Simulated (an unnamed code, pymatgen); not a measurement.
# Powder indexing, worked

Radiation: Co Kα1 X-rays, λ = 1.78896 Å. One phase. It contains V, Sc and B. Its calculated density is 4.17 g/cm³.

The pattern is calculated, not measured: kinematic powder X-ray diffraction, neutral independent atoms without anomalous dispersion, Lorentz-polarisation factor of an unpolarised beam without monochromator (pymatgen; isotropic B of 1.46 Å² (V), 1.17 Å² (Sc) and 1.73 Å² (B)). In this Laue class inequivalent planes fall at the same angle; a line is named by one strong member, which may differ between radiations. Listed are lines of intensity 1 or more between 5° and 120°.

```csv
2θ (°),d (Å),I
19.649,5.2422,3.7
39.890,2.6222,86.1
39.908,2.6211,30.4
46.398,2.2707,100.0
67.698,1.6059,26.2
67.723,1.6053,24.4
81.560,1.3695,7.9
81.572,1.3693,16.6
81.595,1.3690,9.0
86.036,1.3111,11.6
86.082,1.3105,3.4
103.971,1.1353,7.3
118.277,1.0420,8.0
118.317,1.0418,4.6
118.356,1.0416,5.2
```

Find the lattice, the cell and the symmetry.

The lines index on hexagonal axes, where 1/d² = 4(h² + hk + k²)/(3a²) + l²/c². Least squares over the listed lines gives 4/(3a²) = 0.129258 and 1/c² = 0.004043 Å⁻².

```
 2θ (°)  1/d² obs     hkl  1/d² calc
 19.649   0.03639     003    0.03639
 39.890   0.14543     012    0.14543
 39.908   0.14556     006    0.14556
 46.398   0.19395     104    0.19395
 67.698   0.38777     110    0.38777
 67.723   0.38803     018    0.38803
 81.560   0.53320     202    0.53320
 81.572   0.53333     116    0.53333
 81.595   0.53358  1 0 10    0.53358
 86.036   0.58173     024    0.58172
 86.082   0.58223  0 0 12    0.58223
103.971   0.77580     208    0.77580
118.277   0.92098     122    0.92098
118.317   0.92136  0 2 10    0.92136
118.356   0.92173  0 1 14    0.92174
```

Cell: a = 3.2117 Å, c = 15.7266 Å; volume 140.5 Å³.

All indices obey -h+k+l=3n, so the lattice is rhombohedrally centred (R). The space group sets no further condition on zones or rows. Absences alone leave R3, R-3, R32, R3m and R-3m; intensities must choose among them.

The cell's mass is ρV/1.6605 = 353 u, which 3 × ScVB2 (117.52 u each) matches.

The structure behind the pattern is ScVB2 in R-3m (no. 166):

| site | atom | x | y | z |
| --- | --- | --- | --- | --- |
| 3a | V | 0 | 0 | 0 |
| 3b | Sc | 2/3 | 1/3 | 5/6 |
| 6c | B | 1/3 | 2/3 | 0.9322 |

A made-up structure: cell and coordinates come from a PBEsol relaxation of a made-up starting structure.

Wall times of the underlying runs (ScVB2), all on 4 threads of Intel Xeon at 2.60GHz (Ice Lake), shared host:

| program | run | level | atoms | k-mesh | cutoff | wall time |
| --- | --- | --- | --- | --- | --- | --- |
| pymatgen | X-ray powder pattern | – | – | – | – | 1.4 s |
| unnamed code | cell relaxation | PBEsol, spin-polarised | 4 | 10×10×10 | 420 eV | 28 s |

[Logs are printed without paths, hosts, clocks, repeated set-up lines and the standing remarks that a program may print on its own settings, such as how far it seeks lower states.]

[A formula made up here can match a known compound.]
